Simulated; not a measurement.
## Simulated STM of NH3 on Mg(0001), top site

What would an STM show on NH3 on Mg(0001), top site at several biases?

Program: an electronic-structure code. Level of theory: plane-wave DFT, PBE-D3(BJ), built-in PAW, in the first sound run; inputs show where later runs differ. Results are calculated unless marked as measured.

Report form: the programs' logs are mostly left out.

**1. Set-up**

The cell holds 31 atoms: 27 Mg, 1 N and 3 H. Its edges and angles: a = 9.630 Å, b = 9.630 Å, c = 24.501 Å, α = 90.0°, β = 90.0°, γ = 60.0°. Vacuum lies along c.

**2. Relaxing the slab**

The structure is relaxed first, because levels and dipoles at a surface follow the positions of the outer atoms.

Contents of input.yaml:

```yaml
crystal:
  lattice:
    - [9.63, 0.0, 0.0]
    - [4.815, 8.3398246384, 0.0]
    - [0.0, 0.0, 24.5013378067]
  atoms:
    - { symbol: Mg, position: [0.0, 0.0, 0.3469198322] }
    - { symbol: Mg, position: [0.0, 0.33333333, 0.3469198322] }
    - { symbol: Mg, position: [0.0, 0.66666667, 0.3469198322] }
    - { symbol: Mg, position: [0.33333333, 0.0, 0.3469198322] }
    - { symbol: Mg, position: [0.33333333, 0.33333333, 0.3469198322] }
    - { symbol: Mg, position: [0.33333333, 0.66666667, 0.3469198322] }
    - { symbol: Mg, position: [0.66666667, 0.0, 0.3469198322] }
    - { symbol: Mg, position: [0.66666667, 0.33333333, 0.3469198322] }
    - { symbol: Mg, position: [0.66666667, 0.66666667, 0.3469198322] }
    - { symbol: Mg, position: [0.22222222, 0.22222222, 0.4533025946] }
    - { symbol: Mg, position: [0.22222222, 0.55555556, 0.4533025946] }
    - { symbol: Mg, position: [0.22222222, 0.88888889, 0.4533025946] }
    - { symbol: Mg, position: [0.55555556, 0.22222222, 0.4533025946] }
    - { symbol: Mg, position: [0.55555556, 0.55555556, 0.4533025946] }
    - { symbol: Mg, position: [0.55555556, 0.88888889, 0.4533025946] }
    - { symbol: Mg, position: [0.88888889, 0.22222222, 0.4533025946] }
    - { symbol: Mg, position: [0.88888889, 0.55555556, 0.4533025946] }
    - { symbol: Mg, position: [0.88888889, 0.88888889, 0.4533025946] }
    - { symbol: Mg, position: [0.0, 0.0, 0.5596853571] }
    - { symbol: Mg, position: [0.0, 0.33333333, 0.5596853571] }
    - { symbol: Mg, position: [0.0, 0.66666667, 0.5596853571] }
    - { symbol: Mg, position: [0.33333333, 0.0, 0.5596853571] }
    - { symbol: Mg, position: [0.33333333, 0.33333333, 0.5596853571] }
    - { symbol: Mg, position: [0.33333333, 0.66666667, 0.5596853571] }
    - { symbol: Mg, position: [0.66666667, 0.0, 0.5596853571] }
    - { symbol: Mg, position: [0.66666667, 0.33333333, 0.5596853571] }
    - { symbol: Mg, position: [0.66666667, 0.66666667, 0.5596853571] }
    - { symbol: "N", position: [0.0, 0.0, 0.6372321431] }
    - { symbol: H, position: [0.0546906927, 0.8873360319, 0.6530801678] }
    - { symbol: H, position: [0.0579733142, 0.0546906919, 0.6530801184] }
    - { symbol: H, position: [0.8873359931, 0.0579732762, 0.6530801184] }
kpoints:
  mp_grid: { grid: [4, 4, 1] }
hamiltonian:
  xc: pbe
  dispersion: d3bj
scf:
  occupations: { method: fermi_dirac, width: 0.1 }
  convergence: { dr2_threshold: 1.0e-08 }
efield:
  axis: 3
  dipole_correction: true
  ramp_position: 0.97
  ramp_width: 0.06
relax:
  f_tol: 0.015
  max_steps: 90
  constraints: [{ sites: [0, 1, 2, 3, 4, 5, 6, 7, 8] }]
output:
  write_potential: true
  write_density: true
  volumetric_format: npy
```

Started as:

```bash
$ dft run input.yaml --threads 4 --pin off --max-ram 12288MiB --backend cpu --events-out ev --progress --plain --runs-dir out
```

It took 4.4 min on 4 threads of Arm Neoverse V1, shared host; peak memory 5.6 GiB; 14 min of CPU time.

Relaxation path:

```tsv
step	energy less that of the first step (eV)	largest force component (eV/Å)
1	0.0000	2.6735
2	-0.2886	1.5597
3	-0.3946	1.2465
4	-0.4392	0.3295
5	-0.4401	0.5525
6	-0.4562	0.0089
7	-0.4564	0.0036
```

The run keeps the 3 symmetry operations that it works with, so distortions that break them were not tested.

The atoms that moved most (Å):

```tsv
atom	dx	dy	dz	length
N28	0.000	0.000	0.418	0.418
H31	0.009	0.044	0.401	0.404
H30	0.033	-0.030	0.401	0.404
H29	-0.042	-0.014	0.401	0.404
Mg22	0.025	0.000	-0.103	0.106
Mg26	-0.012	0.022	-0.103	0.106
Mg21	-0.013	-0.021	-0.103	0.106
Mg25	-0.024	0.000	-0.102	0.105
```

The relaxed structure:

```cif
data_structure
_symmetry_space_group_name_H-M 'P 1'
_symmetry_Int_Tables_number 1
_cell_length_a 9.6300
_cell_length_b 9.6300
_cell_length_c 24.5013
_cell_angle_alpha 90.000
_cell_angle_beta 90.000
_cell_angle_gamma 60.000
_cell_volume 1967.76
loop_
_atom_site_label
_atom_site_type_symbol
_atom_site_fract_x
_atom_site_fract_y
_atom_site_fract_z
_atom_site_occupancy
Mg1 Mg 0.00000 0.00000 0.34692 1
Mg2 Mg 0.00000 0.33333 0.34692 1
Mg3 Mg 0.00000 0.66667 0.34692 1
Mg4 Mg 0.33333 0.00000 0.34692 1
Mg5 Mg 0.33333 0.33333 0.34692 1
Mg6 Mg 0.33333 0.66667 0.34692 1
Mg7 Mg 0.66667 0.00000 0.34692 1
Mg8 Mg 0.66667 0.33333 0.34692 1
Mg9 Mg 0.66667 0.66667 0.34692 1
Mg10 Mg 0.22292 0.22296 0.45135 1
Mg11 Mg 0.22296 0.55412 0.45135 1
Mg12 Mg 0.21978 0.89011 0.45310 1
Mg13 Mg 0.55412 0.22292 0.45135 1
Mg14 Mg 0.55588 0.55594 0.45136 1
Mg15 Mg 0.55594 0.88818 0.45136 1
Mg16 Mg 0.89010 0.21978 0.45310 1
Mg17 Mg 0.88818 0.55588 0.45136 1
Mg18 Mg 0.89011 0.89010 0.45310 1
Mg19 Mg 0.00000 0.00000 0.56336 1
Mg20 Mg 0.99996 0.33585 0.55551 1
Mg21 Mg 0.99996 0.66410 0.55547 1
Mg22 Mg 0.33594 0.99996 0.55547 1
Mg23 Mg 0.33333 0.33333 0.55749 1
Mg24 Mg 0.33585 0.66420 0.55551 1
Mg25 Mg 0.66420 0.99996 0.55551 1
Mg26 Mg 0.66410 0.33594 0.55547 1
Mg27 Mg 0.66667 0.66667 0.55693 1
N28 N 0.00000 0.00000 0.65428 1
H29 H 0.05112 0.88569 0.66946 1
H30 H 0.06319 0.05112 0.66946 1
H31 H 0.88569 0.06319 0.66946 1
```

This step gave:

```
energy at zero smearing        : -52375.6534 eV
work function, upper face      : 2.984 eV
work function, lower face      : 3.774 eV
dipole along the normal        : 0.3508 e·Å
step between the vacuum levels : -0.7903 eV
```

The relaxation took 7 steps and lowered the energy by 0.46 eV; the largest force on the free atoms ends at 0.0036 eV/Å.

The work function of the upper face is 2.98 eV.

**3. Images and spectra**

This step: plane-wave DFT, PBE-D3(BJ), built-in PAW; Tersoff-Hamann images.

In the Tersoff-Hamann model the current follows the density of the states between the Fermi level and the bias, at the tip's place. That density is a faint tail, so the mesh is dense, empty bands are added and converged tightly, and narrow windows give the spectrum.

Contents of input.yaml:

```yaml
crystal:
  lattice:
    - [9.63, 0.0, 0.0]
    - [4.815, 8.3398246384, 0.0]
    - [0.0, 0.0, 24.5013378067]
  atoms:
    - { symbol: Mg, position: [0.0, 0.0, 0.3469198322] }
    - { symbol: Mg, position: [0.0, 0.33333333, 0.3469198322] }
    - { symbol: Mg, position: [0.0, 0.66666667, 0.3469198322] }
    - { symbol: Mg, position: [0.33333333, 0.0, 0.3469198322] }
    - { symbol: Mg, position: [0.3333333333, 0.3333333333, 0.3469198322] }
    - { symbol: Mg, position: [0.33333333, 0.66666667, 0.3469198322] }
    - { symbol: Mg, position: [0.66666667, 0.0, 0.3469198322] }
    - { symbol: Mg, position: [0.66666667, 0.33333333, 0.3469198322] }
    - { symbol: Mg, position: [0.6666666667, 0.6666666667, 0.3469198322] }
    - { symbol: Mg, position: [0.2229216562, 0.2229566965, 0.4513475206] }
    - { symbol: Mg, position: [0.2229566965, 0.5541216473, 0.4513475206] }
    - { symbol: Mg, position: [0.2197845212, 0.890110598, 0.4530986651] }
    - { symbol: Mg, position: [0.5541216473, 0.2229216562, 0.4513475206] }
    - { symbol: Mg, position: [0.555881358, 0.5559356331, 0.4513581025] }
    - { symbol: Mg, position: [0.5559356331, 0.8881830089, 0.4513581025] }
    - { symbol: Mg, position: [0.8901048807, 0.2197845212, 0.4530986651] }
    - { symbol: Mg, position: [0.8881830089, 0.555881358, 0.4513581025] }
    - { symbol: Mg, position: [0.890110598, 0.8901048807, 0.4530986651] }
    - { symbol: Mg, position: [0.0, 0.0, 0.563357119] }
    - { symbol: Mg, position: [-4.33536e-05, 0.3358479478, 0.5555120246] }
    - { symbol: Mg, position: [-4.14407e-05, 0.6641033014, 0.5554683838] }
    - { symbol: Mg, position: [0.3359381393, -4.14407e-05, 0.5554683838] }
    - { symbol: Mg, position: [0.3333333333, 0.3333333333, 0.5574901313] }
    - { symbol: Mg, position: [0.3358479478, 0.6641954058, 0.5555120246] }
    - { symbol: Mg, position: [0.6641954058, -4.33536e-05, 0.5555120246] }
    - { symbol: Mg, position: [0.6641033014, 0.3359381393, 0.5554683838] }
    - { symbol: Mg, position: [0.6666666667, 0.6666666667, 0.5569294352] }
    - { symbol: "N", position: [0.0, 0.0, 0.6542770813] }
    - { symbol: H, position: [0.0511228078, 0.8856858127, 0.6694596199] }
    - { symbol: H, position: [0.0631913795, 0.0511228078, 0.6694596199] }
    - { symbol: H, position: [0.8856858127, 0.0631913795, 0.6694596199] }
kpoints:
  mp_grid: { grid: [6, 6, 1] }
hamiltonian:
  xc: pbe
  dispersion: d3bj
scf:
  occupations: { method: fermi_dirac, width: 0.05 }
  convergence: { dr2_threshold: 1.0e-09 }
  n_extra_bands: 55
efield:
  axis: 3
  dipole_correction: true
  ramp_position: 0.97
  ramp_width: 0.06
output:
  band_densities:
    - { e_range: [-0.05, 0] }
    - { e_range: [-0.4, 0] }
    - { e_range: [-1.2, 0] }
    - { e_range: [0, 0.05] }
    - { e_range: [0, 0.4] }
    - { e_range: [0, 1.2] }
    - { e_range: [-2.0, -1.8] }
    - { e_range: [-1.8, -1.6] }
    - { e_range: [-1.6, -1.4] }
    - { e_range: [-1.4, -1.2] }
    - { e_range: [-1.2, -1.0] }
    - { e_range: [-1.0, -0.8] }
    - { e_range: [-0.8, -0.6] }
    - { e_range: [-0.6, -0.4] }
    - { e_range: [-0.4, -0.2] }
    - { e_range: [-0.2, 0.0] }
    - { e_range: [0.0, 0.2] }
    - { e_range: [0.2, 0.4] }
    - { e_range: [0.4, 0.6] }
    - { e_range: [0.6, 0.8] }
    - { e_range: [0.8, 1.0] }
    - { e_range: [1.0, 1.2] }
    - { e_range: [1.2, 1.4] }
    - { e_range: [1.4, 1.6] }
    - { e_range: [1.6, 1.8] }
    - { e_range: [1.8, 2.0] }
  band_residual_tolerance: 0.0001
  dos: { projected: true, e_range: [-5, 4] }
  write_potential: true
  write_density: true
  volumetric_format: npy
basis:
  ecutwfc: "600 eV"
```

Elapsed: 3.8 min, on 4 threads; peak memory 11 GiB.

This step gave:

```
energy at zero smearing        : -52375.7218 eV
work function, upper face      : 3.011 eV
work function, lower face      : 3.803 eV
dipole along the normal        : 0.3515 e·Å
decay constant at -0.05 V      : 0.9627 Å⁻¹
decay constant at -0.4 V       : 0.9720 Å⁻¹
decay constant at -1.2 V       : 0.9789 Å⁻¹
decay constant at +0.05 V      : 1.009 Å⁻¹
decay constant at +0.4 V       : 0.9529 Å⁻¹
decay constant at +1.2 V       : 0.8839 Å⁻¹
step between the vacuum levels : -0.7920 eV
```

Tip height over the top atom over a1 and a2. Constant current at the density 1.383e-09 e/Å^3, sample bias +0.05 V.

Ten even steps from '_' (2.65 Å) to '@' (4.35 Å):
```
%%%%%%%%%%%%%%%%%%####************######%%%%%%%%%%%%%%
%%%%%%%%%%%%%%%%####****++++++++++++****####%%%%%%%%%%
%%%%%%%%%%%%%%####****++============++++****####%%%%%%
@@@@@@@@%%%%%%##****++====------------==++++**####%%%%
@@@@@@@@@@%%%%##**++++==--::::::::::::::--==++**##%%%%
@@@@@@@@@@@@%%%%##**++--::..............::--==++##%%%%
%%@@@@@@@@@@@@%%##**++==::....________....::--++**##%%
%%@@@@@@@@@@@@%%%%##**==--::..__________....--==++##%%
%%%%@@@@@@@@@@@@%%##**++==::....__________..::--++**##
##%%@@@@@@@@@@@@%%%%##**++--::....________..::--==**##
##%%%%@@@@@@@@@@@@%%##**++==--::....______..::--==++**
**##%%%%@@@@@@@@@@%%%%##**++==--::....____..::--==++**
**####%%%%@@@@@@%%%%%%####**++==--::........::--==++**
**####%%%%%%%%%%%%%%%%####****++==----::....::--==++**
**######%%%%%%%%%%%%%%%%######**++++==--::::----==++**
######%%%%%%%%%%%%%%%%%%%%######****++====----==++****
####%%%%%%%%%%%%%%%%%%%%%%%%%%%%####****++++==++++**##
##%%%%%%%%%%%%%%%%%%%%%%%%%%%%%%%%%%####****++****####
%%%%%%@@@@%%%%%%%%%%%%%%%%%%%%@@@@@@%%%%####****####%%
%%@@@@@@@@@@@@%%%%%%%%%%%%%%@@@@@@@@@@@@%%%%########%%
%%@@@@@@@@@@@@@@%%%%%%%%%%%%@@@@@@@@@@@@@@%%%%%%##%%%%
@@@@@@@@@@@@@@@@%%%%%%%%%%%%@@@@@@@@@@@@@@@@@@%%%%%%%%
@@@@@@@@@@@@@@@@@@%%%%%%%%%%%%@@@@@@@@@@@@@@@@%%%%%%%%
%%@@@@@@@@@@@@@@@@%%%%%%##%%%%%%@@@@@@@@@@@@@@@@%%%%%%
%%%%@@@@@@@@@@@@@@%%%%########%%%%@@@@@@@@@@@@@@%%%%%%
%%%%%%@@@@@@@@@@%%%%############%%%%%%@@@@@@@@@@%%%%%%
%%%%%%%%@@@@@@%%%%%%####********####%%%%%%@@@@%%%%%%%%
```
Columns: a1 from 0 to 0.975; rows upwards: a2 from 0 to 0.975.

Tip height over the top atom over a1 and a2. Constant current at the density 1.286e-05 e/Å^3, sample bias +0.4 V.

Values in Å, 12 rows by 16 columns, each cell a mean:
```
3.12 3.10 3.01 2.85 2.65 2.45 2.28 2.17 2.13 2.16 2.25 2.40 2.60 2.82 2.98 3.09
3.01 3.03 2.98 2.86 2.68 2.49 2.31 2.19 2.13 2.12 2.16 2.25 2.39 2.59 2.78 2.93
2.79 2.86 2.86 2.78 2.64 2.48 2.32 2.20 2.14 2.11 2.11 2.15 2.22 2.36 2.52 2.68
2.52 2.61 2.65 2.62 2.54 2.42 2.29 2.19 2.14 2.11 2.10 2.11 2.13 2.20 2.29 2.41
2.28 2.35 2.40 2.41 2.38 2.32 2.24 2.17 2.13 2.11 2.10 2.10 2.11 2.12 2.15 2.21
2.16 2.19 2.22 2.24 2.24 2.22 2.18 2.15 2.13 2.12 2.13 2.13 2.13 2.13 2.13 2.14
2.16 2.15 2.15 2.15 2.16 2.15 2.14 2.14 2.15 2.17 2.20 2.22 2.22 2.21 2.20 2.18
2.29 2.23 2.18 2.15 2.13 2.13 2.13 2.15 2.19 2.25 2.32 2.37 2.39 2.40 2.37 2.34
2.54 2.44 2.33 2.23 2.17 2.14 2.13 2.16 2.22 2.32 2.45 2.55 2.62 2.65 2.65 2.61
2.82 2.71 2.57 2.40 2.27 2.18 2.14 2.16 2.22 2.34 2.50 2.66 2.79 2.87 2.89 2.87
3.03 2.94 2.80 2.60 2.42 2.27 2.17 2.15 2.19 2.29 2.47 2.66 2.84 2.98 3.04 3.06
3.13 3.07 2.96 2.77 2.57 2.38 2.23 2.15 2.15 2.22 2.36 2.55 2.76 2.95 3.07 3.13
```
Columns: a1 from 0 to 0.975; rows upwards: a2 from 0 to 0.975.

Tip height over the top atom over a1 and a2. Constant current at the density 2.019e-05 e/Å^3, sample bias -0.4 V.

Ten even steps from '0' (2.13 Å) to '9' (3.06 Å):
```
999987654321100012234678899
999987654321100011234567899
999987654321100001123456788
888887654322100000112345678
788877654322100000011234567
677776654322100000001123456
566666554322100000000112345
445555544321100000000011233
334444443321100000000001122
223333333221100000000000112
122223222211100000000000011
111122222111100000000000001
011111111111000000000000000
000011111100000000000000000
100000000000001111111111111
111000000000001111122221111
211100000000011112222222222
222110000000011122333333333
332211000000011223344444444
543321100000011223445555555
654432210000011223455666666
766543221000011233456777777
877654321100011223456778888
888765432110001123456788999
998876543211001123456788999
999876543211001112346788999
999987654321100112345678999
```
Columns: a1 from 0 to 0.975; rows upwards: a2 from 0 to 0.975.

Tip height over the top atom over a1 and a2. Constant current at the density 3.419e-05 e/Å^3, sample bias -1.2 V.

Values in Å, 12 rows by 16 columns, each cell a mean:
```
3.05 3.03 2.95 2.80 2.63 2.46 2.32 2.23 2.20 2.22 2.30 2.42 2.58 2.77 2.92 3.02
2.94 2.96 2.92 2.80 2.65 2.49 2.34 2.24 2.19 2.18 2.21 2.29 2.41 2.57 2.73 2.87
2.75 2.81 2.81 2.73 2.61 2.48 2.35 2.25 2.18 2.15 2.16 2.19 2.26 2.38 2.51 2.65
2.52 2.59 2.62 2.60 2.53 2.43 2.33 2.24 2.18 2.14 2.13 2.14 2.18 2.24 2.33 2.43
2.32 2.38 2.42 2.43 2.40 2.35 2.29 2.23 2.19 2.16 2.14 2.14 2.15 2.17 2.21 2.26
2.22 2.25 2.27 2.28 2.28 2.26 2.24 2.22 2.20 2.19 2.18 2.18 2.18 2.18 2.19 2.20
2.23 2.21 2.21 2.20 2.20 2.20 2.20 2.21 2.22 2.24 2.25 2.26 2.26 2.26 2.25 2.24
2.33 2.28 2.23 2.20 2.17 2.17 2.18 2.21 2.25 2.30 2.35 2.39 2.41 2.41 2.40 2.37
2.53 2.45 2.36 2.27 2.21 2.18 2.18 2.21 2.27 2.35 2.45 2.54 2.60 2.63 2.62 2.59
2.77 2.67 2.55 2.41 2.30 2.23 2.19 2.21 2.26 2.36 2.50 2.63 2.74 2.82 2.84 2.82
2.96 2.88 2.75 2.58 2.43 2.31 2.23 2.21 2.24 2.33 2.47 2.63 2.79 2.91 2.98 2.99
3.06 3.00 2.89 2.73 2.55 2.40 2.28 2.22 2.22 2.27 2.39 2.54 2.72 2.89 3.00 3.06
```
Columns: a1 from 0 to 0.975; rows upwards: a2 from 0 to 0.975.

Density over a1 and a2. Constant height 4 Å over the top atom, sample bias +0.05 V.

Ten even steps from '0' (0.05 × 1e-9 e/Å³) to '9' (2.95 × 1e-9 e/Å³):
```
445566655433222223345566555
555555544332211122233445555
666555443322111111122334555
677665433221110000111223456
778876543211100000001123356
789987643211000000000112346
689998754321000000000011245
578999865321100000000001234
568999875432100000000001124
457899876532110000000001123
346788876543211000000000122
345677776543221100000000112
234566766554322110000000112
234455666554332211000001112
234455555554433221110001122
334445555555444332211111122
344555554555555443322111223
455555554455555555433222234
566666555445566666654333344
667777665555566778776543445
678888766555567788887654455
688999876555556789998765556
679999876554456789999876556
678999986554445678999987655
567899876544444556789887655
556788776543333445677877654
455667665443322334456666654
```
Columns: a1 from 0 to 0.975; rows upwards: a2 from 0 to 0.975.

Local density of states 4 A over the top atom against energy, zero at the Fermi level; values in e/(Å³ eV):

```tsv
energy (eV)	mean over the cell	over H (atom 29)	over N (atom 28)	over Mg (atom 19)
-1.90	1.7e-7	7.5e-7	9.5e-7	9.5e-7
-1.70	1.2e-7	5.5e-7	7.1e-7	7.1e-7
-1.50	6.8e-8	2.7e-7	3.5e-7	3.5e-7
-1.30	1.6e-7	8.1e-7	1.0e-6	1.0e-6
-1.10	7.3e-8	3.3e-7	4.3e-7	4.3e-7
-0.90	1.4e-7	3.5e-7	4.4e-7	4.4e-7
-0.70	1.3e-6	2.4e-6	2.7e-6	2.7e-6
-0.50	2.3e-6	5.8e-6	6.6e-6	6.6e-6
-0.30	2.8e-6	6.1e-6	6.8e-6	6.8e-6
-0.10	3.1e-6	7.8e-6	8.8e-6	8.8e-6
-0.03	1.0e-5	2.9e-5	3.3e-5	3.3e-5
0.03	2.8e-8	3.9e-8	2.9e-8	2.9e-8
0.10	1.2e-6	3.4e-6	3.9e-6	3.9e-6
0.30	2.8e-6	7.5e-6	8.5e-6	8.5e-6
0.50	2.4e-6	9.1e-6	1.1e-5	1.1e-5
0.70	4.4e-6	1.3e-5	1.5e-5	1.5e-5
0.90	2.9e-6	1.1e-5	1.3e-5	1.3e-5
1.10	5.1e-6	2.0e-5	2.3e-5	2.3e-5
1.30	5.9e-6	2.0e-5	2.3e-5	2.3e-5
1.50	1.6e-4	3.0e-4	3.2e-4	3.2e-4
1.70	2.6e-4	5.0e-4	5.4e-4	5.4e-4
1.90	3.9e-4	0.00100	0.00111	0.00111
```

States from -1.2 to 0 eV. The planar mean of the window's density by height over the top atom:

```tsv
height over the top atom (Å)	planar mean of the window's density (e/Å³)
1.50	2.0e-4
1.75	1.3e-4
2.00	8.5e-5
2.25	5.4e-5
2.50	3.4e-5
2.75	2.1e-5
3.00	1.3e-5
3.25	8.3e-6
3.50	5.1e-6
3.75	3.1e-6
4.00	1.9e-6
4.25	1.2e-6
4.50	7.2e-7
4.75	4.4e-7
5.00	2.7e-7
5.25	1.6e-7
5.50	9.6e-8
5.75	5.7e-8
6.00	3.3e-8
6.25	1.9e-8
6.50	1.0e-8
6.75	5.1e-9
```

Projected DOS per atom over height of the atomic layer and energy from the Fermi level. Layers: Mg9 Mg9 Mg9 H3N from below.

Ten even steps from '_' (0.007 states/eV) to '@' (0.366 states/eV), each cell a mean:
```
::....==
..__..--
......::
::..::--
::::::--
::::::++
==----__
++++==__
==..==__
--::--__
------__
**++**__
##@@##__
##++##__
%%@@%%__
@@**@@__
@@@@@@__
**++++__
%%==##__
**++++__
##****..
**++**..
```
Columns: height of the atomic layer (Å) from 8.5 to 16.3; rows upwards: energy from the Fermi level (eV) from -4.97 to 3.92.

(Continued in part 2 of 3.)

[Logs are printed without paths, hosts, clocks, repeated set-up lines and the standing remarks that a program may print on its own settings, such as how far it seeks lower states.]

[Hosts, paths, dates, database ids (printed as entryN), source tags and the programs' standing remarks are cut or masked in the printed files.]
